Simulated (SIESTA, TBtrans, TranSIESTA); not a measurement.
# Green-function transport: two Li(100) faces with their outer planes 2.6 Å apart, first of a series, part 2 of 2

How does the conductance change along a series of junctions, the first being two Li(100) faces with their outer planes 2.6 Å apart? The current runs along the third cell vector; the first and last atoms are layers of the leads.

SIESTA 5.4.2, TranSIESTA 5.4.2 and TBtrans 5.4.2; PBE, numerical atomic orbitals (DZP), PseudoDojo norm-conserving files converted to PSML; Green functions with half-infinite leads (the session's first sound run).

So far, transmission at the Fermi level: step 4 (T(E) at 0 V, case gap 2.6 Å) 0.936; step 6 (another cell, case gap 3.1 Å) 0.766; step 8 (another cell, case gap 3.6 Å) 0.612; step 10 (another cell, case gap 4.1 Å) 0.465.

## (12) T(E) at 0 V, case gap 4.6 Å

This step: PBE, numerical atomic orbitals (DZP), PseudoDojo norm-conserving files converted to PSML; open system by non-equilibrium Green functions (TBtrans 5.4.2).

Input file TBT.fdf:

```
TS.Voltage 0 eV
%block TBT.k
  14 0 0 0.0
  0 14 0 0.0
  0 0 1 0.0
%endblock TBT.k
%block TBT.Contour.line
  from -1.02 eV to 1.02 eV
  delta 0.04 eV
  method mid-rule
%endblock TBT.Contour.line
TBT.T.Bulk true
TBT.DOS.Gf true
TBT.T.Eig 0
TBT.Elecs.Eta 0.0001 eV
%include DEV.fdf
```

On the command line:

```
OMP_NUM_THREADS=1 mpirun -n 4 tbtrans TBT.fdf > s4.tbt0.out
```

The job ended after 4.5 s (4 MPI ranks of Arm Neoverse V1, shared host; peak memory 0.19 GiB).

One spin. Transmission against energy, zero at the Fermi level:

energy (eV), transmission and a bar from the least value:
```
   -1.000      0.123 
   -0.960      0.133 #
   -0.880      0.145 ##
   -0.840      0.152 ##
   -0.800      0.159 ###
   -0.720      0.174 ####
   -0.680      0.181 #####
   -0.640      0.187 #####
   -0.560      0.204 ######
   -0.520      0.212 #######
   -0.440      0.228 ########
   -0.400      0.236 #########
   -0.360      0.245 ##########
   -0.280      0.263 ###########
   -0.240      0.272 ############
   -0.200      0.281 ############
   -0.120      0.300 ##############
   -0.080      0.309 ###############
   -0.040      0.319 ###############
    0.000      0.329 ################
    0.040      0.339 #################
    0.080      0.349 ##################
    0.120      0.360 ##################
    0.200      0.381 ####################
    0.240      0.393 #####################
    0.280      0.405 ######################
    0.360      0.433 ########################
    0.400      0.454 ##########################
    0.440      0.454 ##########################
    0.520      0.448 #########################
    0.560      0.463 ###########################
    0.640      0.507 ##############################
    0.680      0.479 ############################
    0.720      0.490 #############################
    0.800      0.507 ##############################
    0.840      0.502 ##############################
    0.880      0.497 #############################
    0.960      0.467 ###########################
    1.000      0.472 ###########################
```

The conductance is 0.329 G0, 0.35 times that of the case gap 2.6 Å. Per area that is a resistance of 0.00464 Ω µm², or 3.40 fΩ m² once the contact resistance of the lead's 1.225 channels (thermal mean) is taken off.

## (13) Self-consistent junction, 0 V, case gap 5.2 Å

This step: PBE, numerical atomic orbitals (DZP), PseudoDojo norm-conserving files converted to PSML; open system by non-equilibrium Green functions (TranSIESTA 5.4.2).

Changed here: gap 5.2 Å.

Input file DEV.fdf:

```
SystemLabel DEV
NumberOfAtoms 12
NumberOfSpecies 1
%block ChemicalSpeciesLabel
  1 3 Li
%endblock ChemicalSpeciesLabel
LatticeConstant 1.0 Ang
%block LatticeVectors
  3.440000 0.000000 0.000000
  0.000000 3.440000 0.000000
  0.000000 0.000000 24.120000
%endblock LatticeVectors
AtomicCoordinatesFormat Ang
%block AtomicCoordinatesAndAtomicSpecies
  0.000000 0.000000 0.860000 1
  1.720000 1.720000 2.580000 1
  0.000000 0.000000 4.300000 1
  1.720000 1.720000 6.020000 1
  0.000000 0.000000 7.740000 1
  1.720000 1.720000 9.460000 1
  0.000000 0.000000 14.660000 1
  1.720000 1.720000 16.380000 1
  0.000000 0.000000 18.100000 1
  1.720000 1.720000 19.820000 1
  0.000000 0.000000 21.540000 1
  1.720000 1.720000 23.260000 1
%endblock AtomicCoordinatesAndAtomicSpecies
XC.Functional GGA
XC.Authors PBE
PAO.BasisSize DZP
PAO.EnergyShift 0.01 Ry
PAO.SplitNorm 0.15
Mesh.Cutoff 300 Ry
ElectronicTemperature 300 K
Spin non-polarized
MaxSCFIterations 200
SCF.MustConverge true
SCF.DM.Tolerance 0.002
SCF.H.Tolerance 0.03 eV
TS.SCF.DM.Tolerance 0.0001
TS.SCF.H.Tolerance 2.205e-04 Ry
SCF.Mixer.Method Pulay
SCF.Mixer.Weight 0.05
SCF.Mixer.History 10
WriteMullikenPop 1
PAO.Polarization.NonPerturbative true
%block kgrid.MonkhorstPack
  8 0 0 0.0
  0 8 0 0.0
  0 0 2 0.0
%endblock kgrid.MonkhorstPack
%block TS.Elecs
  Left
  Right
%endblock TS.Elecs
%block TS.Elec.Left
  HS ELEC.TSHS
  DM-init bulk
  chemical-potential Left
  semi-inf-direction -A3
  electrode-position 1
  bulk true
  Eta 0.0001 eV
  Out-of-core true
  tbt.Out-of-core false
%endblock TS.Elec.Left
%block TS.Elec.Right
  HS ELEC.TSHS
  DM-init bulk
  chemical-potential Right
  semi-inf-direction +A3
  electrode-position end -1
  bulk true
  Eta 0.0001 eV
  Out-of-core true
  tbt.Out-of-core false
%endblock TS.Elec.Right
%block TS.ChemPots
  Left
  Right
%endblock TS.ChemPots
%block TS.ChemPot.Left
  mu V/2
  contour.eq
    begin
      C-Left
      T-Left
    end
%endblock TS.ChemPot.Left
%block TS.Contour.C-Left
  part circle
  from -70.0 eV + V/2 to -10 kT + V/2
  points 40
  method g-legendre
%endblock TS.Contour.C-Left
%block TS.Contour.T-Left
  part tail
  from prev to inf
  points 10
  method g-fermi
%endblock TS.Contour.T-Left
%block TS.ChemPot.Right
  mu -V/2
  contour.eq
    begin
      C-Right
      T-Right
    end
%endblock TS.ChemPot.Right
%block TS.Contour.C-Right
  part circle
  from -70.0 eV - V/2 to -10 kT - V/2
  points 40
  method g-legendre
%endblock TS.Contour.C-Right
%block TS.Contour.T-Right
  part tail
  from prev to inf
  points 10
  method g-fermi
%endblock TS.Contour.T-Right
TS.Elecs.Neglect.Principal true
TS.Contours.Eq.Pole 2.5 eV
%block TS.Contours.nEq
  neq
%endblock TS.Contours.nEq
%block TS.Contour.nEq.neq
  part line
  from -|V|/2 - 5 kT to |V|/2 + 5 kT
  delta 0.02 eV
  method mid-rule
%endblock TS.Contour.nEq.neq
Diag.ParallelOverK true
SaveElectrostaticPotential true
DM.UseSaveDM true
SolutionMethod transiesta
TS.Voltage 0 eV
TS.SCF.dQ.Converge false
TS.Contours.nEq.Eta 0.005 eV
```

On the command line:

```
OMP_NUM_THREADS=1 mpirun -n 4 siesta DEV.fdf > s5.scf0.out
```

Elapsed: 29 s, on 4 MPI ranks; peak memory 0.81 GiB.

The open region is not held to a fixed charge; it ends 0.0065 electron under neutrality, which is small.

## (14) Transmission at zero bias, case gap 5.2 Å

This step: PBE, numerical atomic orbitals (DZP), PseudoDojo norm-conserving files converted to PSML; open system by non-equilibrium Green functions (TBtrans 5.4.2).

TBT.fdf is that of step 12.

On the command line:

```
OMP_NUM_THREADS=1 mpirun -n 4 tbtrans TBT.fdf > s5.tbt0.out
```

Wall time 4.5 s (4 MPI ranks); peak memory 0.2 GiB.

One spin. The transmission by energy, zero at the Fermi level:

```tsv
energy (eV)	transmission
-1.000	0.0516
-0.960	0.0572
-0.880	0.0640
-0.840	0.0680
-0.800	0.0721
-0.720	0.0810
-0.680	0.0856
-0.640	0.0899
-0.560	0.101
-0.520	0.106
-0.440	0.117
-0.400	0.123
-0.360	0.130
-0.280	0.143
-0.240	0.149
-0.200	0.156
-0.120	0.171
-0.080	0.178
-0.040	0.186
0.000	0.194
0.040	0.202
0.080	0.211
0.120	0.219
0.200	0.237
0.240	0.247
0.280	0.257
0.360	0.280
0.400	0.298
0.440	0.302
0.520	0.307
0.560	0.321
0.640	0.362
0.680	0.351
0.720	0.365
0.800	0.393
0.840	0.394
0.880	0.392
0.960	0.368
1.000	0.378
```

The conductance is 0.194 G0, 0.21 times that of the case gap 2.6 Å. The thermopower is negative, since T(E) rises through the Fermi level. Per area that is a resistance of 0.00786 Ω µm², or 6.61 fΩ m² once the contact resistance of the lead's 1.225 channels (thermal mean) is taken off.

## (15) Side by side

The runs compared:

```tsv
case	conductance (G₀)	thermopower (μV/K)
gap 2.6 Å	0.9353	-2.201
gap 3.1 Å	0.7657	-2.581
gap 3.6 Å	0.6118	-3.293
gap 4.1 Å	0.4649	-4.261
gap 4.6 Å	0.3289	-5.564
gap 5.2 Å	0.1944	-7.600
```

The runs together. Transmission against energy, zero at the Fermi level:

```tsv
energy (eV)	gap 2.6 Å	gap 3.1 Å	gap 3.6 Å	gap 4.1 Å	gap 4.6 Å	gap 5.2 Å
-1.000	0.649	0.492	0.345	0.219	0.123	0.0516
-0.920	0.675	0.517	0.369	0.241	0.139	0.0605
-0.800	0.709	0.549	0.400	0.267	0.159	0.0721
-0.720	0.732	0.571	0.421	0.286	0.174	0.0810
-0.600	0.766	0.604	0.453	0.314	0.197	0.0956
-0.520	0.786	0.624	0.473	0.333	0.212	0.106
-0.400	0.816	0.654	0.503	0.361	0.236	0.123
-0.320	0.839	0.678	0.527	0.383	0.255	0.136
-0.200	0.875	0.710	0.557	0.412	0.281	0.156
-0.120	0.901	0.733	0.579	0.433	0.300	0.171
0.000	0.936	0.766	0.612	0.465	0.329	0.194
0.120	0.969	0.798	0.645	0.498	0.360	0.219
0.200	0.990	0.819	0.667	0.521	0.381	0.237
0.240	1.00	0.829	0.678	0.533	0.393	0.247
0.320	1.00	0.833	0.694	0.556	0.417	0.268
0.400	0.968	0.821	0.705	0.586	0.454	0.298
0.480	0.918	0.778	0.665	0.553	0.434	0.294
0.600	0.904	0.775	0.684	0.591	0.481	0.338
0.640	0.889	0.761	0.677	0.602	0.507	0.362
0.720	0.874	0.745	0.657	0.579	0.490	0.365
0.800	0.876	0.736	0.653	0.585	0.507	0.393
0.880	0.817	0.700	0.631	0.570	0.497	0.392
1.000	0.753	0.644	0.587	0.530	0.472	0.378
```

## (16) Trend over the series

This step: conductance over a series of junctions (SIESTA post-processed).

The members are gathered to read the trend.

Conductance against gap:

```tsv
gap (Å)	conductance (G0 = 2e²/h, a cell)
2.60	0.935
3.10	0.766
3.60	0.612
4.10	0.465
4.60	0.329
5.20	0.194
```

## (17) Results

```yaml
conductance_gap_2p6_a: 0.935 G₀
conductance_gap_5p2_a: 0.194 G₀
```

The conductance goes from 0.935 to 0.194 G0 as the gap goes from 2.6 to 5.2 Å, falling at every step. At the widest gap some transverse wave vectors still pass with T up to 0.78, so this is not plain tunnelling and no barrier height is read from it. In the case gap 2.6 Å the junction passes 76 % of what the lead's channels allow. The geometry stands as built, unrelaxed. The transverse mesh and the energy step were not refined, so the conductance is not shown to be converged. TranSIESTA warns that the electrodes have fewer than the 20 k-points along the current that it recommends. Of the session's 19 records, 5 are not shown: repeated electrode runs and relaxations, cycles of the same form as earlier ones, some side tests of settings, or summaries that rest on unsound runs.

[Logs are printed without paths, hosts, clocks, repeated set-up lines and the standing remarks that a program may print on its own settings, such as how far it seeks lower states.]

[Hosts, paths, dates, database ids (printed as entryN), source tags and the programs' standing remarks are cut or masked in the printed files.]
